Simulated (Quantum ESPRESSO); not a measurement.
# The (110) face of zinc-blende SiC (14-atom slab): surface electronic structure, part 4 of 5

Wanted: the bands by layer, the work function or ionisation potential, and valence spectra of the (110) face of zinc-blende SiC (14-atom slab).

Quantum ESPRESSO 7.5; DFT, PBEsol, plane waves, ultrasoft GBRV pseudopotentials, scalar-relativistic.

So far, work function, upper face (eV): step 4 (planar potential and vacuum level) 5.45.

## 5. Projected DOS and spectra (continued)

The intensity has structure finer than the step of the table below, so its rows give means over 1 eV, whole bins alone (the curve runs from -16.2 to 1.43 eV). Peaks (eV: height): C K -3.6: 97.2, -2.6: 99.2, -2.0: 95.9, -0.5: 91.4; C K, E along x -7.6: 59.4, -3.5: 97.5, -2.6: 116, -2.0: 92.4; C K, E along y -7.7: 54.1, -3.6: 96.8, -1.9: 94.6, -0.5: 122; C K, E along z -7.7: 44.3, -3.6: 99.7, -2.0: 103, -0.5: 132; Si K-beta -11.5: 51.6, -3.6: 99.7.

Shapes are the site's partial DOS without matrix elements, which overweights lines from ligand s bands. Intensity against emission energy less the core level's binding energy, zero at the Fermi level; means over each step; 7 of 9 lines; values in % of the unpolarised maximum:

```csv
emission energy less the core level's binding energy (eV),C K,"C K, E along x","C K, E along y","C K, E along z",Si K-beta,"Si K-beta, E along x","Si K-beta, E along y"
-15,1.75,1.67,1.66,1.92,13.8,14.8,14.0
-14,3.34,3.26,3.22,3.55,24.5,26.9,24.9
-13,4.51,4.51,4.55,4.47,35.6,39.6,37.0
-12,5.08,4.96,4.92,5.38,48.1,53.9,48.7
-11,3.26,3.20,2.97,3.61,43.4,51.5,42.3
-10,1.73,2.04,1.71,1.44,15.3,19.0,13.9
-9,7.54,10.9,7.84,3.87,15.6,20.0,14.7
-8,37.8,42.3,40.0,31.1,34.6,35.7,32.8
-7,34.8,39.3,34.2,31.0,36.0,35.7,35.7
-6,32.9,38.3,31.9,28.4,45.1,46.3,46.0
-5,51.0,53.2,51.7,48.2,68.0,67.2,69.4
-4,67.9,76.6,64.6,62.6,83.9,84.3,86.2
-3,86.1,90.4,83.1,84.8,89.3,88.0,86.5
-2,82.2,83.9,80.4,82.5,62.7,61.1,59.9
-1,42.6,32.3,51.3,44.2,25.0,23.5,21.6
0,32.4,7.04,37.8,51.4,11.9,9.67,8.92
```

The spectra weight each projected shell by its atomic cross section (Dirac–Hartree–Slater) and angular factor, for unpolarised light with the analyser at 60° from the beam. Broadening, on top of any smearing of the DOS itself: a Gaussian of 0.35 eV and a Lorentzian of 0.2 eV plus 0.03 times the binding energy (full widths), Fermi edge at 300 K. Each atom is damped by exp[−depth/(λ cos θ)], θ = 0° from the normal, λ from the universal curve. Curves are cut 10 eV under the photon energy, above any shell that the free atom's threshold puts out of reach, or at the lower edge of the window: 11.2 eV at 21.2 eV, 16.2 eV at 100 eV, 16.2 eV at 1253.6 eV, 16.2 eV at 1486.7 eV and 16.2 eV at 9251.7 eV. Dipole terms alone, which is rough above 3 keV; no background, satellites or final-state effects.

How the area divides among the shells (%):

```csv
shell,21.2 eV,100 eV,1253.6 eV,1486.7 eV,9251.7 eV
C 2s,2.7,29.9,36.4,35.7,25.2
C 2p,94.6,41.6,4.0,3.3,0.4
Si 3s,0.6,9.1,41.7,44.6,69.9
Si 3p,2.1,19.4,17.9,16.4,4.5
```

Cross sections used, in Mb an electron:

```csv
shell,21.2 eV,100 eV,1253.6 eV,1486.7 eV,9251.7 eV
C 2s,0.58,0.18,5.0e-4,3.1e-4,1.3e-6
C 2p,2.7,0.079,1.9e-5,9.8e-6,6.5e-9
Si 3s,0.13,0.076,7.8e-4,5.3e-4,4.8e-6
Si 3p,0.15,0.070,1.5e-4,8.8e-5,1.4e-7
```

The DOS rests on a finite mesh, so a small value at the Fermi level is uncertain. At the Fermi level the DOS is 0.98 states/eV a cell, and on the broadened curves C 2p holds 72 % of the total there.

## 6. Bands by layer

The bands are solved at chosen points on the fixed potential, and their plane-wave coefficients give each state's share by layer.

File bands.in:

```
&control
  calculation = 'bands'
  prefix = 'pes'
  outdir = './tmp'
  pseudo_dir = './pp'
  verbosity = 'high'
/
&system
  ibrav = 0
  nat = 14
  ntyp = 2
  ecutwfc = 40.0
  ecutrho = 200.0
  occupations = 'smearing'
  nbnd = 40
  smearing = 'fd'
  degauss = 0.00147
/
&electrons
  conv_thr = 8.4e-08
  mixing_beta = 0.3
  electron_maxstep = 120
  mixing_mode = 'local-TF'
  diago_full_acc = .true.
/
ATOMIC_SPECIES
C 12.0110 c_pbesol_v1.2.uspp.F.UPF
Si 28.0850 si_pbesol_v1.uspp.F.UPF
CELL_PARAMETERS angstrom
 3.082985360 0.000000000 0.000000000
 0.000000000 4.360001050 0.000000000
 0.000000000 0.000000000 23.548955120
ATOMIC_POSITIONS crystal
C 0.500000000 0.239390050 0.695933810
Si 0.000000000 0.044467300 0.685657830
Si 0.500000000 0.495288740 0.632995980
C 0.000000000 0.739785430 0.631385850
Si 0.000000000 0.000000000 0.565459070
C 0.500000000 0.250000000 0.565459070
Si 0.500000000 0.500000000 0.500000000
C 0.000000000 0.750000000 0.500000000
Si 0.000000000 0.000000000 0.434540930
C 0.500000000 0.250000000 0.434540930
Si 0.500000000 0.495288740 0.367004020
C 0.000000000 0.739785430 0.368614150
Si 0.000000000 0.044467300 0.314342170
C 0.500000000 0.239390050 0.304066190
K_POINTS crystal
36
 0.50000000 0.00000000 0.00000000 1
 0.45000000 0.00000000 0.00000000 1
 0.40000000 0.00000000 0.00000000 1
 0.35000000 0.00000000 0.00000000 1
 0.30000000 0.00000000 0.00000000 1
 0.25000000 0.00000000 0.00000000 1
 ! [... 28 more points ...]
 0.50000000 0.12500000 0.00000000 1
 0.50000000 0.06250000 0.00000000 1
```

Started as:

```
OMP_NUM_THREADS=1 mpirun -n 4 pw.x -nk 4 -in bands.in > bands.out
```

The program printed:

```text
[banner, memory and clock lines left out]
Program PWSCF v.7.5 starts

          URL

     Atomic positions and unit cell read from directory:
     ./tmp/pes.save/

     Message from routine setup:
     using ibrav=0 with symmetry is DISCOURAGED, use correct ibrav instead

     G-vector sticks info

     bravais-lattice index     =            0
     lattice parameter (alat)  =       5.8260  a.u.
     unit-cell volume          =    2136.1232 (a.u.)^3
     number of atoms/cell      =           14
     number of atomic types    =            2
     number of electrons       =        56.00
     number of Kohn-Sham states=           40
     kinetic-energy cutoff     =      40.0000  Ry
     charge density cutoff     =     200.0000  Ry
     Exchange-correlation= SLA  PW   PSX  PSC
                           (   1   4  10   8   0   0   0)

     celldm(1)=   5.825998  celldm(2)=   0.000000  celldm(3)=   0.000000
     celldm(4)=   0.000000  celldm(5)=   0.000000  celldm(6)=   0.000000

     crystal axes: (cart. coord. in units of alat)
               a(1) = (   1.000000   0.000000   0.000000 )
               a(2) = (   0.000000   1.414214   0.000000 )
               a(3) = (   0.000000   0.000000   7.638361 )

     reciprocal axes: (cart. coord. in units 2 pi/alat)
               b(1) = (  1.000000  0.000000  0.000000 )
               b(2) = (  0.000000  0.707107  0.000000 )
               b(3) = (  0.000000  0.000000  0.130918 )

     PseudoPot. # 1 for C  read from file:
     ./pp/c_pbesol_v1.2.uspp.F.UPF
     Pseudo is Ultrasoft + core correction, Zval =  4.0
     Generated by new atomic code, or converted to UPF format
     Using radial grid of  721 points,  4 beta functions with:
                l(1) =   0
                l(2) =   0
                l(3) =   1
                l(4) =   1
     Q(r) pseudized with  8 coefficients,  rinner =    1.100   1.100   1.100

     PseudoPot. # 2 for Si read from file:
     ./pp/si_pbesol_v1.uspp.F.UPF
     Pseudo is Ultrasoft + core correction, Zval =  4.0
     Generated by new atomic code, or converted to UPF format
     Using radial grid of  899 points,  6 beta functions with:
                l(1) =   0
                l(2) =   0
                l(3) =   1
                l(4) =   1
                l(5) =   2
                l(6) =   2
     Q(r) pseudized with  8 coefficients,  rinner =    0.900   0.900   0.900
                                                       0.900   0.900

     atomic species   valence    mass     pseudopotential
     C                 4.00    12.01100     C ( 1.00)
     Si                4.00    28.08500     Si( 1.00)

      4 Sym. Ops. (no inversion) found

                                    s                        frac. trans.

      isym =  1     identity

 cryst.   s( 1) = (     1          0          0      )
                  (     0          1          0      )
                  (     0          0          1      )

 cart.    s( 1) = (  1.0000000  0.0000000  0.0000000 )
                  (  0.0000000  1.0000000  0.0000000 )
                  (  0.0000000  0.0000000  1.0000000 )

      isym =  2     180 deg rotation - cart. axis [0,1,0]

 cryst.   s( 2) = (    -1          0          0      )
                  (     0          1          0      )
                  (     0          0         -1      )

 cart.    s( 2) = ( -1.0000000  0.0000000  0.0000000 )
                  (  0.0000000  1.0000000  0.0000000 )
                  (  0.0000000  0.0000000 -1.0000000 )

      isym =  3     inv. 180 deg rotation - cart. axis [0,0,1]

 cryst.   s( 3) = (     1          0          0      )
                  (     0          1          0      )
                  (     0          0         -1      )

 cart.    s( 3) = (  1.0000000  0.0000000  0.0000000 )
                  (  0.0000000  1.0000000  0.0000000 )
                  (  0.0000000  0.0000000 -1.0000000 )

      isym =  4     inv. 180 deg rotation - cart. axis [1,0,0]

 cryst.   s( 4) = (    -1          0          0      )
                  (     0          1          0      )
                  (     0          0          1      )

 cart.    s( 4) = ( -1.0000000  0.0000000  0.0000000 )
                  (  0.0000000  1.0000000  0.0000000 )
                  (  0.0000000  0.0000000  1.0000000 )

   Cartesian axes

     site n.     atom                  positions (alat units)
         1        C      tau(   1) = (   0.5000000   0.3385488   5.3157937  )
         2        Si     tau(   2) = (   0.0000000   0.0628863   5.2373020  )
         3        Si     tau(   3) = (   0.5000000   0.7004443   4.8350518  )
         4        C      tau(   4) = (   0.0000000   1.0462149   4.8227530  )
         5        Si     tau(   5) = (   0.0000000   0.0000000   4.3191805  )
         6        C      tau(   6) = (   0.5000000   0.3535535   4.3191805  )
         7        Si     tau(   7) = (   0.5000000   0.7071070   3.8191805  )
         8        C      tau(   8) = (   0.0000000   1.0606605   3.8191805  )
         9        Si     tau(   9) = (   0.0000000   0.0000000   3.3191805  )
        10        C      tau(  10) = (   0.5000000   0.3535535   3.3191805  )
        11        Si     tau(  11) = (   0.5000000   0.7004443   2.8033092  )
        12        C      tau(  12) = (   0.0000000   1.0462149   2.8156079  )
        13        Si     tau(  13) = (   0.0000000   0.0628863   2.4010590  )
        14        C      tau(  14) = (   0.5000000   0.3385488   2.3225673  )

   Crystallographic axes

     site n.     atom                  positions (cryst. coord.)
         1        C      tau(   1) = (  0.5000000  0.2393900  0.6959338  )
         2        Si     tau(   2) = (  0.0000000  0.0444673  0.6856578  )
         3        Si     tau(   3) = (  0.5000000  0.4952887  0.6329960  )
         4        C      tau(   4) = (  0.0000000  0.7397854  0.6313859  )
         5        Si     tau(   5) = (  0.0000000  0.0000000  0.5654591  )
         6        C      tau(   6) = (  0.5000000  0.2500000  0.5654591  )
         7        Si     tau(   7) = (  0.5000000  0.5000000  0.5000000  )
         8        C      tau(   8) = (  0.0000000  0.7500000  0.5000000  )
         9        Si     tau(   9) = (  0.0000000  0.0000000  0.4345409  )
        10        C      tau(  10) = (  0.5000000  0.2500000  0.4345409  )
        11        Si     tau(  11) = (  0.5000000  0.4952887  0.3670040  )
        12        C      tau(  12) = (  0.0000000  0.7397854  0.3686141  )
        13        Si     tau(  13) = (  0.0000000  0.0444673  0.3143422  )
        14        C      tau(  14) = (  0.5000000  0.2393900  0.3040662  )

     number of k points=    36  Fermi-Dirac smearing, width (Ry)=  0.0015
                       cart. coord. in units 2pi/alat
        k(    1) = (   0.5000000   0.0000000   0.0000000), wk =   0.0555556
        k(    2) = (   0.4500000   0.0000000   0.0000000), wk =   0.0555556
        k(    3) = (   0.4000000   0.0000000   0.0000000), wk =   0.0555556
        k(    4) = (   0.3500000   0.0000000   0.0000000), wk =   0.0555556
        k(    5) = (   0.3000000   0.0000000   0.0000000), wk =   0.0555556
        k(    6) = (   0.2500000   0.0000000   0.0000000), wk =   0.0555556
        k(    7) = (   0.2000000   0.0000000   0.0000000), wk =   0.0555556
        k(    8) = (   0.1500000   0.0000000   0.0000000), wk =   0.0555556
        k(    9) = (   0.1000000   0.0000000   0.0000000), wk =   0.0555556
        k(   10) = (   0.0500000   0.0000000   0.0000000), wk =   0.0555556
        k(   11) = (   0.0000000   0.0000000   0.0000000), wk =   0.0555556
        k(   12) = (   0.0000000   0.0441942   0.0000000), wk =   0.0555556
        k(   13) = (   0.0000000   0.0883883   0.0000000), wk =   0.0555556
        k(   14) = (   0.0000000   0.1325825   0.0000000), wk =   0.0555556
        k(   15) = (   0.0000000   0.1767766   0.0000000), wk =   0.0555556
        k(   16) = (   0.0000000   0.2209708   0.0000000), wk =   0.0555556
[...]
cryst. coord.
[...]
k(   29) = (   0.5000000   0.5000000   0.0000000), wk =   0.0555556
        k(   30) = (   0.5000000   0.4375000   0.0000000), wk =   0.0555556
        k(   31) = (   0.5000000   0.3750000   0.0000000), wk =   0.0555556
        k(   32) = (   0.5000000   0.3125000   0.0000000), wk =   0.0555556
        k(   33) = (   0.5000000   0.2500000   0.0000000), wk =   0.0555556
        k(   34) = (   0.5000000   0.1875000   0.0000000), wk =   0.0555556
        k(   35) = (   0.5000000   0.1250000   0.0000000), wk =   0.0555556
        k(   36) = (   0.5000000   0.0625000   0.0000000), wk =   0.0555556

     Dense  grid:   102043 G-vectors     FFT dimensions: (  27,  40, 216)

     Smooth grid:    73097 G-vectors     FFT dimensions: (  24,  36, 180)

     Dynamical RAM for                 wfc:       5.57 MB

     Dynamical RAM for     wfc (w. buffer):       5.57 MB

     Dynamical RAM for           str. fact:       3.11 MB

     Dynamical RAM for           local pot:       0.00 MB

     Dynamical RAM for          nlocal pot:      25.34 MB

     Dynamical RAM for                qrad:       2.27 MB

     Dynamical RAM for          rho,v,vnew:      10.01 MB

     Dynamical RAM for           G-vectors:       6.40 MB

     Dynamical RAM for          h,s,v(r/c):       0.29 MB

     Dynamical RAM for          <psi|beta>:       0.11 MB

     Dynamical RAM for                 psi:      11.14 MB

     Dynamical RAM for                hpsi:      11.14 MB

     Dynamical RAM for                spsi:      11.14 MB

     Dynamical RAM for      wfcinit/wfcrot:      11.18 MB

     Dynamical RAM for           addusdens:      76.29 MB

     The potential is recalculated from file :
     ./tmp/pes.save/charge-density

     negative rho (up, down):  1.065E-03 0.000E+00
     Starting wfcs are   56 randomized atomic wfcs

     Band Structure Calculation
     Davidson diagonalization with overlap

     Computing kpt #:     1  of     9 on this pool

     Computing kpt #:     2  of     9 on this pool

     Computing kpt #:     3  of     9 on this pool

     Computing kpt #:     4  of     9 on this pool

     Computing kpt #:     5  of     9 on this pool

     Computing kpt #:     6  of     9 on this pool

     Computing kpt #:     7  of     9 on this pool

     Computing kpt #:     8  of     9 on this pool

     Computing kpt #:     9  of     9 on this pool

     ethr =  1.50E-10,  avg # of iterations = 67.4

     End of band structure calculation

          k = 0.5000 0.0000 0.0000 (  9168 PWs)   bands (ev):

   -11.3179 -11.1202 -10.8863 -10.6068 -10.0020  -9.6807  -9.0681  -6.5699
    -5.9404  -5.8308  -5.2917  -5.0513  -5.0455  -4.8952  -3.5378  -3.3651
    -3.0985  -2.6434  -2.6198  -2.3289  -2.2281  -2.0323  -1.8188  -1.5024
    -0.9776  -0.8987   1.0088   1.3098   1.5423   2.1225   2.9713   3.8376
     4.6390   5.1992   5.9393   6.1682   6.4127   6.7076   7.6417   7.7117

          k = 0.4500 0.0000 0.0000 (  9184 PWs)   bands (ev):

   -11.7533 -11.2734 -10.6781 -10.3096 -10.2212  -9.4229  -9.1772  -6.4247
    -6.2038  -5.5946  -5.4931  -5.3627  -4.6626  -4.4403  -3.8221  -3.5365
    -2.9392  -2.5700  -2.5062  -2.4160  -2.2983  -2.0179  -1.7963  -1.4480
    -1.1087  -0.7417   0.8711   1.1976   1.7664   2.2780   3.0866   3.8458
     4.7483   5.2447   5.8738   6.1512   6.5580   6.7544   7.5066   7.7278

          k = 0.4000 0.0000 0.0000 (  9162 PWs)   bands (ev):

   -12.2446 -11.7487 -10.7465 -10.1654  -9.7679  -9.4406  -9.1739  -6.3224
    -6.0638  -5.8693  -5.7679  -4.9120  -4.2036  -4.1559  -3.8442  -3.7917
    -3.0531  -2.6684  -2.6361  -2.1514  -2.1372  -2.0091  -1.7741  -1.3559
    -1.2451  -0.5462   0.7006   1.0029   2.1928   2.6176   3.4090   3.9107
     5.0133   5.3317   5.8230   6.2161   6.7440   6.7951   7.3446   7.8455

          k = 0.3500 0.0000 0.0000 (  9158 PWs)   bands (ev):

   -12.6966 -12.1912 -11.1602  -9.7736  -9.7298  -9.3963  -9.0975  -6.2157
[...]
k = 0.3000 0.0000 0.0000 (  9142 PWs)   bands (ev):

[...]
k = 0.2500 0.0000 0.0000 (  9118 PWs)   bands (ev):

[...]
k = 0.2000 0.0000 0.0000 (  9096 PWs)   bands (ev):

[...]
k = 0.1500 0.0000 0.0000 (  9084 PWs)   bands (ev):

[...]
k = 0.1000 0.0000 0.0000 (  9119 PWs)   bands (ev):

[...]
k = 0.0500 0.0000 0.0000 (  9117 PWs)   bands (ev):

[...]
k = 0.0000 0.0000 0.0000 (  9107 PWs)   bands (ev):

[...]
k = 0.0000 0.0442 0.0000 (  9127 PWs)   bands (ev):

[...]
k = 0.0000 0.0884 0.0000 (  9107 PWs)   bands (ev):

[...]
k = 0.0000 0.1326 0.0000 (  9095 PWs)   bands (ev):

[...]
k = 0.0000 0.1768 0.0000 (  9117 PWs)   bands (ev):

[...]
k = 0.0000 0.2210 0.0000 (  9112 PWs)   bands (ev):

[...]
k = 0.5000 0.3536 0.0000 (  9132 PWs)   bands (ev):

[...]
k = 0.5000 0.3094 0.0000 (  9146 PWs)   bands (ev):

[...]
k = 0.5000 0.2652 0.0000 (  9142 PWs)   bands (ev):

[...]
k = 0.5000 0.2210 0.0000 (  9126 PWs)   bands (ev):

[...]
k = 0.5000 0.1768 0.0000 (  9168 PWs)   bands (ev):

[...]
k = 0.5000 0.1326 0.0000 (  9172 PWs)   bands (ev):

[...]
k = 0.5000 0.0884 0.0000 (  9172 PWs)   bands (ev):

[...]
-2.7622  -2.7514  -2.6680  -2.4077  -2.3038  -1.9749  -1.6682  -1.3692
    -0.9534  -0.8652   1.0800   1.3265   1.8120   2.2335   3.4246   3.8916
     4.6561   5.2552   6.3521   6.4326   6.4871   6.5361   7.6939   7.9694

          k = 0.5000 0.0442 0.0000 (  9170 PWs)   bands (ev):

   -11.3011 -11.1039 -10.8698 -10.5921  -9.9890  -9.6694  -9.0614  -6.5516
    -5.9413  -5.8541  -5.4127  -5.2433  -5.1337  -5.0764  -3.3327  -3.2901
    -2.9189  -2.7352  -2.6346  -2.4258  -2.2483  -2.0051  -1.7591  -1.4505
    -0.9737  -0.8972   1.0291   1.3107   1.6116   2.1488   3.0939   3.8459
     4.6231   5.2231   6.1011   6.2219   6.4566   6.5636   7.6529   7.9469

     XML data file, pseudopotentials, collected wavefunctions

                                        0.00s GPU  (     620 calls)
```

It took 94 s on 4 MPI ranks of Arm Neoverse V1, shared host.

A(k,E), total over k along the path and E. Zero: Fermi level.

Ten even steps from '0' (0.2 eV⁻¹) to '9' (9.3 eV⁻¹), each cell a mean:
```
3222111232322222232333432233322223543
2222211111111001112221012222232100012
1122233211011110112100000000002221111
1100121222222212110000000000000211111
1112112111111222111111100000000012111
0111210011111111111111122211110000110
1112000001111100000000000011112210011
1120000000000000000000000000000022111
1100000000000000000000000111111111221
2210001123333222222222222111111122222
0012221123333421111100000000000000000
0000111333333456544444322111100000000
1111122433332234689854554433344222111
2223434222222233454652113232112333332
3344342223335544310144212422433344333
5542333444332231011113421022222234545
3234422232211111111111331122222234543
3223343310013200121123124211333321123
0143223222220011000001311221000000000
2211221111111001100011231000000000012
3311101100000221122111133210000001343
2233322111112200000000015432222346532
```
Columns: k along the path (Å⁻¹) from 0 to 3.48 (not evenly spaced); rows upwards: E (eV) from -7.7 to 5.08.

(Part 4 of 5 ends here.)

[Logs are printed without paths, hosts, clocks, repeated set-up lines and the standing remarks that a program may print on its own settings, such as how far it seeks lower states.]

[Hosts, paths, dates, database ids (printed as entryN), source tags and the programs' standing remarks are cut or masked in the printed files.]

[Maps of the electrostatic potential energy from the unnamed code leave out the sawtooth potential of an applied field or a dipole correction, so their vacuum need not be flat; work functions include it.]
